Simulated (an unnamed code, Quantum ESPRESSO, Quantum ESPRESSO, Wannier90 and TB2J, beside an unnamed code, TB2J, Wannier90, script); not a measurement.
## TB2J couplings of free-standing triangular Pt monolayer, spacing 3.069 A against the force theorem without a model

How far can couplings from a Wannier model of free-standing triangular Pt monolayer, spacing 3.069 A be trusted?

Program: Quantum ESPRESSO, Wannier90 and TB2J, beside the unnamed code. Level of theory: PBE, plane waves, collinear spins. Results are calculated unless marked as measured.

This account leaves out most program logs.

In doubt: couplings from runs with rigid moments are approximate, which would bear on exchange couplings and what follows from them.

## (1) Set-up

The cell holds 1 atom: 1 Pt. Its edges and angles: a = 3.069 Å, b = 3.069 Å, c = 14.000 Å, α = 90.0°, β = 90.0°, γ = 120.0°. model lattice. Vacuum lies along c.

 

## (2) Collinear state

Isotropic couplings come from the two spin channels of a collinear state, so this run has no spin–orbit coupling. It also sets the energy scale for the windows.

Starting order: parallel moments.

The input, scf.in:

```
&control
  calculation = 'scf', prefix = 'w', outdir = './tmp', pseudo_dir = './pseudo'
/
&system
  ibrav = 0, nat = 1, ntyp = 1
  ecutwfc = 71
  occupations = 'smearing', smearing = 'fd', degauss = 0.003675
  nbnd = 16
  nspin = 2
  starting_magnetization(1) = 0.050
/
&electrons
  conv_thr = 1e-09, mixing_beta = 0.4, mixing_mode = 'TF', electron_maxstep = 100
/
CELL_PARAMETERS angstrom
 3.06900000 0.00000000 0.00000000
 -1.53450000 2.65783200 0.00000000
 0.00000000 0.00000000 14.00000000
ATOMIC_SPECIES
 Pt 1.0 Pt.upf
ATOMIC_POSITIONS crystal
 Pt 0.00000000 0.00000000 0.50000000
K_POINTS automatic
 10 10 1 0 0 0
```

Command:

```
$ OMP_NUM_THREADS=1 mpirun -n 2 pw.x -nk 2 -in scf.in > scf.out
```

Numbers from this step:

| Property | Result |
| --- | --- |
| Fermi energy | -2.632 eV |
| magnetization | 0.56 μB |
| absolute magnetization | 0.57 μB |

Spin moment in the sphere by atom:

| atom | spin moment in the sphere (μB) |
| --- | --- |
| Pt1 | 0.546 |

The run ends ferromagnetic, in the typed pattern.

## (3) Non-self-consistent run

This interface needs every point of a uniform mesh, without symmetry, and many empty states for the outer window.

The input, nscf.in:

```
&control
  calculation = 'nscf', prefix = 'w', outdir = './tmp', pseudo_dir = './pseudo', verbosity = 'low'
/
&system
  ibrav = 0, nat = 1, ntyp = 1
  ecutwfc = 71
  occupations = 'smearing', smearing = 'fd', degauss = 0.003675
  nbnd = 45
  nspin = 2
  starting_magnetization(1) = 0.050
  nosym = .true., noinv = .true.
/
&electrons
  conv_thr = 1e-09, mixing_beta = 0.4, mixing_mode = 'TF', electron_maxstep = 100, diago_full_acc = .true.
/
CELL_PARAMETERS angstrom
 3.06900000 0.00000000 0.00000000
 -1.53450000 2.65783200 0.00000000
 0.00000000 0.00000000 14.00000000
ATOMIC_SPECIES
 Pt 1.0 Pt.upf
ATOMIC_POSITIONS crystal
 Pt 0.00000000 0.00000000 0.50000000
K_POINTS crystal
25
 0.0000000000 0.0000000000 0.0000000000 0.04000000
 0.0000000000 0.2000000000 0.0000000000 0.04000000
 0.0000000000 0.4000000000 0.0000000000 0.04000000
 ... (the rest of the uniform mesh)
```

Command:

```
$ OMP_NUM_THREADS=1 mpirun -n 2 pw.x -nk 2 -in nscf.in > nscf.out
```

## (4) The interface to Wannier90, spin up

Overlaps and projections are written for Wannier90; the same call with spin_component = 'down' serves the other channel.

The input, pw2wan.in:

```
&inputpp
  outdir = './tmp', prefix = 'w', seedname = 'w_up'
  write_mmn = .true., write_amn = .true., spin_component = 'up'
/
```

Command:

```
$ OMP_NUM_THREADS=1 mpirun -n 2 pw2wannier90.x -in pw2wan.in > pw2wannier90_up.out
```

## (5) Wannier90, spin up

The subspace is chosen for smoothness across the zone with the frozen states kept; with no localisation steps the functions are the projections of the trial orbitals on that subspace.

The input, w_up.win:

```
num_wann = 9
num_bands = 41
exclude_bands = 1-4
dis_win_max = 26.17
dis_froz_max = 0.37
dis_num_iter = 100
dis_conv_tol = 1e-7
dis_mix_ratio = 0.8
num_iter = 0
conv_tol = 1e-6
conv_window = 4
num_print_cycles = 50
guiding_centres = true
write_hr = true
write_xyz = true
begin projections
f=0.000000,0.000000,0.500000:s;p;d
end projections
begin unit_cell_cart
ang
 3.06900000 0.00000000 0.00000000
 -1.53450000 2.65783200 0.00000000
 0.00000000 0.00000000 14.00000000
end unit_cell_cart
begin atoms_frac
Pt 0.00000000 0.00000000 0.50000000
end atoms_frac
mp_grid = 5 5 1
begin kpoints
 0.0000000000 0.0000000000 0.0000000000
 0.0000000000 0.2000000000 0.0000000000
 0.0000000000 0.4000000000 0.0000000000
 ... (the rest of the uniform mesh)
end kpoints
```

Command:

```
$ OMP_NUM_THREADS=1 mpirun -n 2 wannier90.x w_up > wannier90_up.out
```

This step gave:

```yaml
gauge_invariant_spread: 8.255 Å²
diagonal_spread: 0 Å²
off_diagonal_spread: 5.466 Å²
total_spread: 13.72 Å²
```

Interpolated by postw90 (geninterp) along a path through the zone, the model misses the run's bands near the Fermi energy by 7.4 meV r.m.s. (44 meV at most).

## (6) Wannier90, spin down

w_dn.win is the same file as w_up.win; the overlaps are those of the other spin channel.

Command:

```
$ OMP_NUM_THREADS=1 mpirun -n 2 wannier90.x w_dn > wannier90_dn.out
```

Numbers from this step:

```yaml
gauge_invariant_spread: 8.313 Å²
diagonal_spread: 0 Å²
off_diagonal_spread: 5.534 Å²
total_spread: 13.85 Å²
```

Interpolated by postw90 (geninterp) along a path through the zone, the model misses the run's bands near the Fermi energy by 7.6 meV r.m.s. (48 meV at most).

## (7) Couplings by TB2J, mesh 5×5×1

TB2J builds Green's functions from the two spin models and rotates the on-site exchange splitting of each magnetic atom.

Command:

```
$ OMP_NUM_THREADS=1 wann2J.py --posfile POSCAR --efermi -2.6321 --kmesh 5 5 1 --elements Pt --prefix_up w_up --prefix_down w_dn --emin -5.8 --nz 60 --rcut 8 --np 1 --output_path TB2J_results > tb2j.out
```

exchange.out, its first lines:

```text
==========================================================================================
Information:
Exchange parameters generated by TB2J 0.9.22
 Input from collinear Wannier90 data.
 Tight binding data from ./.
 Prefix of wannier function files:w_up and w_dn.
Warning: Please check if the noise level of Wannier function Hamiltonian to make sure it is much smaller than the exchange values.

Wannier90 WS interpolation: global ndegen Wigner-Seitz weights (scheme 1).

==========================================================================================
Cell (Angstrom):
3.06900000  0.00000000  0.00000000
-1.53450000  2.65783200  0.00000000
0.00000000  0.00000000  14.00000000

==========================================================================================
Atoms:
(Note: charge and magmoms only count the wannier functions.)
Atom number        x             y             z       w_charge  w_magmom
Pt1             0.00000000    0.00000000    7.00000000    9.6542    0.4631
Total                                                     9.6542    0.4631

==========================================================================================
Orbitals used in decomposition:
The name of the orbitals for the decomposition:
Pt1 : ['orb_1', 'orb_2', 'orb_3', 'orb_4', 'orb_5', 'orb_6', 'orb_7', 'orb_8', 'orb_9']

==========================================================================================
Exchange:
    i      j          R        J_iso(meV)          vector          distance(A)
----------------------------------------------------------------------------------------
   Pt1   Pt1   ( -1,   0,   0)  2.3355   (-3.069,  0.000,  0.000)  3.069
J_iso:  2.3355
Combined J tensor (meV) [J = Jiso*I + DMI_antisymmetric + Jani_symmetric]:
[[2.336 0.    0.   ]
 [0.    2.336 0.   ]
 [0.    0.    2.336]]
----------------------------------------------------------------------------------------
   Pt1   Pt1   (  1,   0,   0)  2.3355   ( 3.069,  0.000,  0.000)  3.069
J_iso:  2.3355
Combined J tensor (meV) [J = Jiso*I + DMI_antisymmetric + Jani_symmetric]:
[[2.336 0.    0.   ]
 [0.    2.336 0.   ]
 [0.    0.    2.336]]
----------------------------------------------------------------------------------------
   Pt1   Pt1   ( -1,  -1,   0)  2.3059   (-1.534, -2.658,  0.000)  3.069
J_iso:  2.3059
Combined J tensor (meV) [J = Jiso*I + DMI_antisymmetric + Jani_symmetric]:
[[2.306 0.    0.   ]
 [0.    2.306 0.   ]
 [0.    0.    2.306]]
----------------------------------------------------------------------------------------
   Pt1   Pt1   (  0,  -1,   0)  2.3059   ( 1.534, -2.658,  0.000)  3.069
J_iso:  2.3059
Combined J tensor (meV) [J = Jiso*I + DMI_antisymmetric + Jani_symmetric]:
[[2.306 0.    0.   ]
 [0.    2.306 0.   ]
 [0.    0.    2.306]]
----------------------------------------------------------------------------------------
```

## (8) Couplings by TB2J, mesh 9×9×1

A finer mesh tests the convergence of the sums.

Command:

```
$ OMP_NUM_THREADS=1 wann2J.py --posfile POSCAR --efermi -2.6321 --kmesh 9 9 1 --elements Pt --prefix_up w_up --prefix_down w_dn --emin -5.8 --nz 60 --rcut 8 --np 1 --output_path TB2J_results > tb2j.out
```

From the coarser to the finer mesh the mean of the nearest shell goes from 2.32 to 2.95 meV, so these sums are not converged.

## (9) The force theorem without a model

The same theorem can be summed over the plane-wave states with the whole exchange field, which needs no model and serves as the reference.

The input, input.yaml:

```yaml
crystal:
  lattice:
    - [3.069, 0.0, 0.0]
    - [-1.5345, 2.657832, 0.0]
    - [0.0, 0.0, 14.0]
  atoms:
    - { symbol: Pt, position: [0.0, 0.0, 0.5], spin: 0.6 }
magnetization:
  spin_polarized: true
kpoints:
  mp_grid: { grid: [10, 10, 1] }
scf:
  occupations: { method: fermi_dirac, width: 0.1 }
  max_iter: 120
hamiltonian:
  xc: pbe
output:
  eigenstates:
    nscf_kmesh: { grid: [10, 10, 1] }
    top_band: c27
    exchange_couplings: { magnetic: [{ species: Pt }], moments: rigid }
```

Command:

```
$ dft run input.yaml --threads 2 --pin off --max-ram 5120MiB --backend cpu --events-out ev --progress --plain --runs-dir out
```

Wall time 8.2 s (2 threads); peak memory 0.41 GiB.

Both sets by shell (meV; means, or a range where the pairs of a shell differ clearly):

| pair | distance (Å) | pairs | TB2J | without a model |
| --- | --- | --- | --- | --- |
| Pt-Pt | 3.069 | 6 | 2.95 | 2.03 |
| Pt-Pt | 5.316 | 6 | 0.372 | 0.158 |

## (10) Results

- J of Pt-Pt at 3.069 Å, TB2J (E = −Σ J e·e, ordered pairs): 2.95 meV
- J of Pt-Pt at 3.069 Å, without a model: 2.03 meV
- r.m.s. difference over the listed pairs: 46 % of the reference

For the strongest shell of the reference, Pt-Pt at 3.069 Å, TB2J gives 2.95 meV and the sum without a model 2.03 meV; over all listed pairs the two differ by 46 % of the reference (r.m.s.). The TB2J set misses by more than a quarter, so it isn't confirmed. TB2J takes the on-site part of the exchange splitting and leaves out spin-dependent hoppings, so its couplings hang on the Wannier functions; known faults of TB2J with misplaced Wannier centres can add to a miss. The reference is free of that choice, but its convergence in the mesh wasn't tested. Potentials (norm-conserving and PAW), meshes and smearings (0.05 and 0.1 eV) differ too, and the largest site moments are 0.55 and 0.47 μB. Both rotate rigid moments at a frozen potential, which can miss size and sign. The typed state was kept; it was not shown to be the lowest, and a real sample may order otherwise.

[Logs and program files are shortened in this print: banners, set-up blocks, solver, clock and traceback lines can be left out without a mark of their own.]

[Logs are printed without paths, hosts, clocks, repeated set-up lines and the standing remarks that a program may print on its own settings, such as how far it seeks lower states.]

[Hosts, paths, dates, database ids (printed as entryN), source tags and the programs' standing remarks are cut or masked in the printed files.]

[Where a cell is said to come from a database of computed structures, the database is the Materials Project.]

[Lattice constants of own cells that a recipe calls measured were typed without a cited source.]

[This study's Quantum ESPRESSO runs used version 7.5.]
